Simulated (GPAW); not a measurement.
# 1T-GeI2 monolayer: work function by functional and basis

How far do functional and basis move the work function of 1T-GeI2 monolayer? Where a layer proves gapped, the work function hangs on where the smearing puts the Fermi level, and the band edges take its place.

Method: GPAW, PAW setups; layer in a repeated cell with vacuum, relaxation of atoms and in-plane cell, in the first sound run; inputs show where later runs differ, in GPAW 26.7.0.

## 1. The starting structure

The cell holds 3 atoms: 2 I and 1 Ge. Cell: a = 4.330 Å, b = 4.330 Å, c = 17.789 Å, α = 90.0°, β = 90.0°, γ = 120.0°. Vacuum lies along c.

## 2. Relaxation

The atoms are relaxed first, since the surface dipole, and with it the work function, follows the positions of the outer layers.

File run.py:

```python
import json
import numpy as np
from ase import Atoms
from ase.filters import FrechetCellFilter
from ase.optimize import BFGS
from gpaw import GPAW, PW

slab = Atoms(
    ['I', 'Ge', 'I'],
    positions=[
        [2.16500, 1.24996, 8.00000],
        [0.00000, 0.00000, 8.89443],
        [-0.00000, 2.49993, 9.78885]],
    cell=[[4.33, 0.0, 0.0], [-2.165, 3.74989, 0.0], [0.0, 0.0, 17.7889]],
    pbc=[True, True, True])

slab.calc = GPAW(mode=PW(600), xc='PBE', kpts={'size': (9, 9, 1), 'gamma': True},
                 occupations={'name': 'fermi-dirac', 'width': 0.05}, nbands='200%',
                 convergence={'density': 1e-05}, maxiter=200,
                 symmetry={'tolerance': 1e-3}, txt='slab.txt')
result = {}
# The in-plane cell is free; stress needs a cell that repeats along all three vectors
path = []
opt = BFGS(FrechetCellFilter(slab, mask=[1, 1, 0, 0, 0, 1]), maxstep=0.2)
opt.attach(lambda: path.append((slab.get_potential_energy(), slab.positions.tolist(), slab.get_forces().tolist())))
result['relaxed'] = bool(opt.run(fmax=0.02, steps=45))
result['path'] = path
result['cell'] = slab.cell.tolist()
print('in-plane lattice', slab.cell.cellpar().round(4)[[0, 1, 5]])
energy = slab.get_potential_energy()
fermi = slab.calc.get_fermi_level()
v = slab.calc.get_electrostatic_potential().mean((0, 1)) - fermi
n = slab.calc.get_pseudo_density().mean((0, 1))
L = slab.cell[2, 2]
z = np.arange(len(v)) * L / len(v)
low, high = slab.positions[:, 2].min(), slab.positions[:, 2].max()
below, above = np.interp([low - 5.8, high + 5.8], z, v)
slopes = [np.interp(x, z, np.gradient(v, z)) for x in (low - 5.8, high + 5.8)]
eps = np.array([[slab.calc.get_eigenvalues(k, s) for k in range(len(slab.calc.get_ibz_k_points()))]
                for s in range(slab.calc.get_number_of_spins())]) - fermi
top, bottom = eps[eps < 0].max(), eps[eps > 0].min()
dipole = slab.get_dipole_moment()[2]
print(f'energy {energy:.4f} eV, Fermi level {fermi:.4f} eV, dipole {dipole:.5f} e A')
print(f'potential 5.8 A off the faces, from the Fermi level: lower {below:.4f} eV, upper {above:.4f} eV')
print(f'slope of the potential there: lower {slopes[0]:.5f}, upper {slopes[1]:.5f} eV/A')
print(f'nearest levels on the mesh: {top:.4f} and {bottom:.4f} eV')
print('magnetic moment', round(slab.get_magnetic_moment(), 3))
result.update(energy=energy, fermi=fermi, dipole=dipole, below=below, above=above, slopes=slopes, edges=[top, bottom],
              z=z.tolist(), v=v.tolist(), n=n.tolist(), positions=slab.positions.tolist(),
              forces=slab.get_forces(apply_constraint=False).tolist(), moments=slab.get_magnetic_moments().tolist())
json.dump(result, open('result.json', 'w'))
```

Run with:

```console
$ OMP_NUM_THREADS=1 OPENBLAS_NUM_THREADS=1 python run.py
```

Log:

```text
Step          Energy          fmax
BFGS:    0       -4.654589        5.998512
BFGS:    1       -6.141853        3.890282
BFGS:    2       -7.706666        1.517248
BFGS:    3       -7.972560        0.849601
BFGS:    4       -8.034867        0.540262
BFGS:    5       -8.058451        0.582030
BFGS:    6       -8.104632        0.782056
BFGS:    7       -8.192008        0.967746
BFGS:    8       -8.307560        0.970018
BFGS:    9       -8.434222        0.703464
BFGS:   10       -8.546354        0.204005
BFGS:   11       -8.556865        0.026227
BFGS:   12       -8.557033        0.001652
in-plane lattice [  4.2997   4.2997 120.    ]
energy -8.5570 eV, Fermi level -1.5150 eV, dipole 0.00009 e A
potential 5.8 A off the faces, from the Fermi level: lower 4.8913 eV, upper 4.8924 eV
slope of the potential there: lower -0.00047, upper -0.00032 eV/A
nearest levels on the mesh: -1.0829 and 1.0265 eV
magnetic moment 0.0
```

It took 5.7 min on 1 thread of INTEL XEON PLATINUM 8581C at 2.10GHz (Emerald Rapids), shared host; peak memory 0.43 GiB.

This step gave:

- dipole along the normal: 8.63e-5 e·Å
- levels nearest the Fermi level on the mesh: -1.083, 1.026 eV from the Fermi level

The electrostatic potential energy of an electron (without an applied field's), less the Fermi level, planar mean by z:

```csv
z (Å),"electrostatic potential energy of an electron (without an applied field's), less the Fermi level, planar mean (eV)"
0.0,4.89
0.5,4.89
1.0,4.89
1.5,4.89
2.0,4.89
2.5,4.89
3.0,4.89
3.5,4.89
4.0,4.89
4.5,4.87
5.0,4.80
5.5,4.51
6.0,3.23
6.5,-1.81
7.0,-12.1
7.5,-8.88
8.0,-1.86
8.5,-4.64
9.0,-8.31
9.5,-2.34
10.0,-3.66
10.5,-12.6
11.0,-7.89
11.5,1.10
12.0,4.00
12.5,4.69
13.0,4.85
13.5,4.88
14.0,4.89
14.5,4.89
15.0,4.89
15.5,4.89
16.0,4.89
16.5,4.89
17.0,4.89
17.5,4.89
```

The pseudo valence density, planar mean oscillates, so the rows of the table below give means over windows of 1.02 Å about each position, cut where the curve ends. Its maxima inside the range that stand out by 2 % of the span (Å: e/Å³): 6.6: 0.238, 7.6: 0.273, 10.2: 0.273, 11.2: 0.238. Its minima: 7.1: 0.119, 8.8: 0.0325, 10.7: 0.119.

Table of pseudo valence density, planar mean by z; means over each step:

```
z (Å)  pseudo valence density, planar mean (e/Å³)
 2.55                                      4.3e-6
 3.57                                      8.8e-5
 4.59                                     0.00183
 5.61                                      0.0356
 6.63                                       0.181
 7.65                                       0.223
 8.67                                       0.131
 9.69                                       0.228
10.71                                       0.190
11.73                                       0.104
12.75                                     0.00698
13.77                                      3.4e-4
14.79                                      1.6e-5
```

The relaxation lowered the energy of the cell by 3.90 eV (energies extrapolated to zero smearing; the optimiser's log prints free energies). The largest force left on a free atom is 0.0010 eV/Å.

## 3. Plane waves, PBE

With the geometry fixed, the planar mean of the potential gives the vacuum level on each side.

This step: GPAW, PAW setups; slab in vacuum (GPAW 26.7.0).

The cell differs from the one that the last finished run ended in (c 17.789 → 19.488 Å).

Changes to run.py since step 2:

```diff
@@ -3,4 +3,2 @@
 from ase import Atoms
-from ase.filters import FrechetCellFilter
-from ase.optimize import BFGS
 from gpaw import GPAW, PW
@@ -10,21 +8,14 @@
     positions=[
-        [2.16500, 1.24996, 8.00000],
-        [0.00000, 0.00000, 8.89443],
-        [-0.00000, 2.49993, 9.78885]],
-    cell=[[4.33, 0.0, 0.0], [-2.165, 3.74989, 0.0], [0.0, 0.0, 17.7889]],
-    pbc=[True, True, True])
+        [2.14986, 1.24122, 8.00000],
+        [-0.00000, -0.00000, 9.74427],
+        [0.00000, 2.48245, 11.48852]],
+    cell=[[4.29972, 0.0, 0.0], [-2.14986, 3.72367, 0.0], [0.0, 0.0, 19.4885]],
+    pbc=[True, True, False])
 
-slab.calc = GPAW(mode=PW(600), xc='PBE', kpts={'size': (9, 9, 1), 'gamma': True},
+slab.calc = GPAW(mode=PW(400), xc='PBE', kpts={'size': (9, 9, 1), 'gamma': True},
                  occupations={'name': 'fermi-dirac', 'width': 0.05}, nbands='200%',
                  convergence={'density': 1e-05}, maxiter=200,
+                 poissonsolver={'dipolelayer': 'xy'},
                  symmetry={'tolerance': 1e-3}, txt='slab.txt')
 result = {}
-# The in-plane cell is free; stress needs a cell that repeats along all three vectors
-path = []
-opt = BFGS(FrechetCellFilter(slab, mask=[1, 1, 0, 0, 0, 1]), maxstep=0.2)
-opt.attach(lambda: path.append((slab.get_potential_energy(), slab.positions.tolist(), slab.get_forces().tolist())))
-result['relaxed'] = bool(opt.run(fmax=0.02, steps=45))
-result['path'] = path
-result['cell'] = slab.cell.tolist()
-print('in-plane lattice', slab.cell.cellpar().round(4)[[0, 1, 5]])
 energy = slab.get_potential_energy()
```

Log:

```text
energy -8.5534 eV, Fermi level -1.7683 eV, dipole 0.00110 e A
potential 5.8 A off the faces, from the Fermi level: lower 4.8525 eV, upper 4.8488 eV
slope of the potential there: lower -0.00011, upper 0.00011 eV/A
nearest levels on the mesh: -1.1238 and 0.9855 eV
magnetic moment 0.0
```

Elapsed: 12 s, on 1 thread; peak memory 0.21 GiB.

Numbers from this step:

```
dipole along the normal                    : 0.001103 e·Å
levels nearest the Fermi level on the mesh : -1.124, 0.9855 eV from the Fermi level
upper work function                        : 4.849 eV
lower work function                        : 4.853 eV
upper ionisation energy                    : 5.973 eV
```

Table of electrostatic potential energy of an electron (without an applied field's), less the Fermi level, planar mean by z:

```
z (Å)  electrostatic potential energy of an electron (without an applied field's), less the Fermi level, planar mean (eV)
  0.0                                                                                                                4.85
  0.5                                                                                                                4.85
  1.0                                                                                                                4.85
  1.5                                                                                                                4.85
  2.0                                                                                                                4.85
  2.5                                                                                                                4.85
  3.0                                                                                                                4.85
  3.5                                                                                                                4.85
  4.0                                                                                                                4.85
  4.5                                                                                                                4.85
  5.0                                                                                                                4.85
  5.5                                                                                                                4.82
  6.0                                                                                                                4.72
  6.5                                                                                                                4.26
  7.0                                                                                                                2.27
  7.5                                                                                                               -4.79
  8.0                                                                                                               -13.4
  8.5                                                                                                               -5.96
  9.0                                                                                                               -1.73
  9.5                                                                                                               -6.81
 10.0                                                                                                               -6.65
 10.5                                                                                                               -1.69
 11.0                                                                                                               -6.17
 11.5                                                                                                               -13.3
 12.0                                                                                                               -4.53
 12.5                                                                                                                2.35
 13.0                                                                                                                4.28
 13.5                                                                                                                4.72
 14.0                                                                                                                4.82
 14.5                                                                                                                4.84
 15.0                                                                                                                4.85
 15.5                                                                                                                4.85
 16.0                                                                                                                4.85
 16.5                                                                                                                4.85
 17.0                                                                                                                4.85
 17.5                                                                                                                4.85
 18.0                                                                                                                4.85
 18.5                                                                                                                4.85
 19.0                                                                                                                4.85
```

The pseudo valence density, planar mean by z:

```
z (Å)  pseudo valence density, planar mean (e/Å³)
 0.00                                     -2.7e-6
 0.43                                     -2.7e-6
 1.08                                      2.7e-6
 1.52                                      2.8e-6
 2.17                                     -2.7e-6
 2.60                                     -2.5e-6
 3.03                                     -1.9e-6
 3.68                                      9.7e-6
 4.11                                      2.7e-5
 4.76                                      1.6e-4
 5.20                                      6.0e-4
 5.63                                     0.00217
 6.28                                      0.0150
 6.71                                      0.0520
 7.36                                       0.220
 7.80                                       0.167
 8.23                                       0.191
 8.88                                       0.231
 9.31                                       0.206
 9.96                                       0.106
10.39                                       0.220
11.04                                       0.269
11.48                                       0.119
11.91                                       0.237
12.56                                      0.0923
12.99                                      0.0282
13.64                                     0.00414
14.07                                     0.00114
14.51                                      3.2e-4
15.16                                      4.3e-5
15.59                                      9.7e-6
16.24                                      4.8e-6
16.67                                      3.4e-6
17.11                                      3.0e-6
17.76                                     -2.7e-6
18.19                                     -2.7e-6
18.84                                      2.7e-6
19.27                                      2.7e-6
```

The layer is gapped, so the Fermi level lies somewhere inside the gap, set by smearing and numerics, and these work functions are no property of the material; the band edges below the vacuum level are. The potential is flat to 1.1e-4 eV/Å where it is read, so the vacuum is wide enough.

## 4. Self-consistent run: xc = "RPBE"

The same geometry under RPBE, to see how far the functional moves the levels against the vacuum.

Changes to run.py since step 3:

```diff
@@ -14,3 +14,3 @@
 
-slab.calc = GPAW(mode=PW(400), xc='PBE', kpts={'size': (9, 9, 1), 'gamma': True},
+slab.calc = GPAW(mode=PW(400), xc='RPBE', kpts={'size': (9, 9, 1), 'gamma': True},
                  occupations={'name': 'fermi-dirac', 'width': 0.05}, nbands='200%',
```

Log:

```text
energy -7.7670 eV, Fermi level -1.6179 eV, dipole 0.00110 e A
potential 5.8 A off the faces, from the Fermi level: lower 4.7076 eV, upper 4.7039 eV
slope of the potential there: lower -0.00011, upper 0.00011 eV/A
nearest levels on the mesh: -1.1778 and 0.9971 eV
magnetic moment 0.0
```

Run time: 12 s. Hardware: 1 thread; peak memory 0.21 GiB.

This step gave:

```yaml
dipole_along_the_normal: 0.001099 e·Å
levels_nearest_the_fermi_level_on_the_mesh: -1.178, 0.9971 eV from the Fermi level
upper_work_function: 4.704 eV
lower_work_function: 4.708 eV
upper_ionisation_energy: 5.882 eV
```

Table of electrostatic potential energy of an electron (without an applied field's), less the Fermi level, planar mean by z:

```csv
z (Å),"electrostatic potential energy of an electron (without an applied field's), less the Fermi level, planar mean (eV)"
0,4.71
1,4.71
2,4.71
3,4.71
4,4.71
5,4.70
6,4.57
7,2.12
8,-13.5
9,-1.91
10,-6.83
11,-6.33
12,-4.69
13,4.12
14,4.67
15,4.70
16,4.70
17,4.70
18,4.70
19,4.70
```

Table of pseudo valence density, planar mean by z:

```csv
z (Å),"pseudo valence density, planar mean (e/Å³)"
0.00,-2.7e-6
0.43,-2.7e-6
1.08,2.7e-6
1.52,2.7e-6
2.17,-2.7e-6
2.60,-2.5e-6
3.03,-1.7e-6
3.68,1.0e-5
4.11,2.9e-5
4.76,1.7e-4
5.20,6.3e-4
5.63,0.00220
6.28,0.0149
6.71,0.0520
7.36,0.220
7.80,0.167
8.23,0.191
8.88,0.232
9.31,0.205
9.96,0.106
10.39,0.220
11.04,0.269
11.48,0.119
11.91,0.237
12.56,0.0924
12.99,0.0281
13.64,0.00415
14.07,0.00118
14.51,3.4e-4
15.16,4.6e-5
15.59,1.1e-5
16.24,5.0e-6
16.67,3.4e-6
17.11,3.0e-6
17.76,-2.7e-6
18.19,-2.7e-6
18.84,2.7e-6
19.27,2.7e-6
```

Force by atom:

```csv
atom,x (eV/Å),y (eV/Å),z (eV/Å),size
I1,0.000,0.000,-0.151,0.151
Ge2,0.000,0.000,0.000,0.000
I3,0.000,0.000,0.151,0.151
```

The highest filled level lies 1.18 eV under the Fermi level, so the ionisation energy from the upper face is 4.704 + 1.18 = 5.882 eV, against 5.973 eV in the base run.

## 5. Self-consistent run: xc = "vdW-DF2"

The same geometry under vdW-DF2, to see how far the functional moves the levels against the vacuum (the van der Waals functionals take revPBE setups).

Changes to run.py since step 4:

```diff
@@ -14,3 +14,3 @@
 
-slab.calc = GPAW(mode=PW(400), xc='RPBE', kpts={'size': (9, 9, 1), 'gamma': True},
+slab.calc = GPAW(mode=PW(400), xc='vdW-DF2', kpts={'size': (9, 9, 1), 'gamma': True},
                  occupations={'name': 'fermi-dirac', 'width': 0.05}, nbands='200%',
```

Log:

```text
energy -280.9981 eV, Fermi level -2.2273 eV, dipole 0.00110 e A
potential 5.8 A off the faces, from the Fermi level: lower 5.4289 eV, upper 5.4252 eV
slope of the potential there: lower -0.00021, upper 0.00021 eV/A
nearest levels on the mesh: -0.9372 and 0.8500 eV
magnetic moment 0.0
```

Elapsed: 22 s, on 1 thread; peak memory 0.39 GiB.

This step gave:

```yaml
dipole_along_the_normal: 0.001100 e·Å
levels_nearest_the_fermi_level_on_the_mesh: -0.9372, 0.8500 eV from the Fermi level
upper_work_function: 5.425 eV
lower_work_function: 5.429 eV
upper_ionisation_energy: 6.362 eV
```

The highest filled level lies 0.937 eV under the Fermi level, so the ionisation energy from the upper face is 5.425 + 0.937 = 6.362 eV, against 5.973 eV in the base run.

(Continued in part 2 of 2.)

[Logs are printed without paths, hosts, clocks, repeated set-up lines and the standing remarks that a program may print on its own settings, such as how far it seeks lower states.]

[Hosts, paths, dates, database ids (printed as entryN), source tags and the programs' standing remarks are cut or masked in the printed files.]
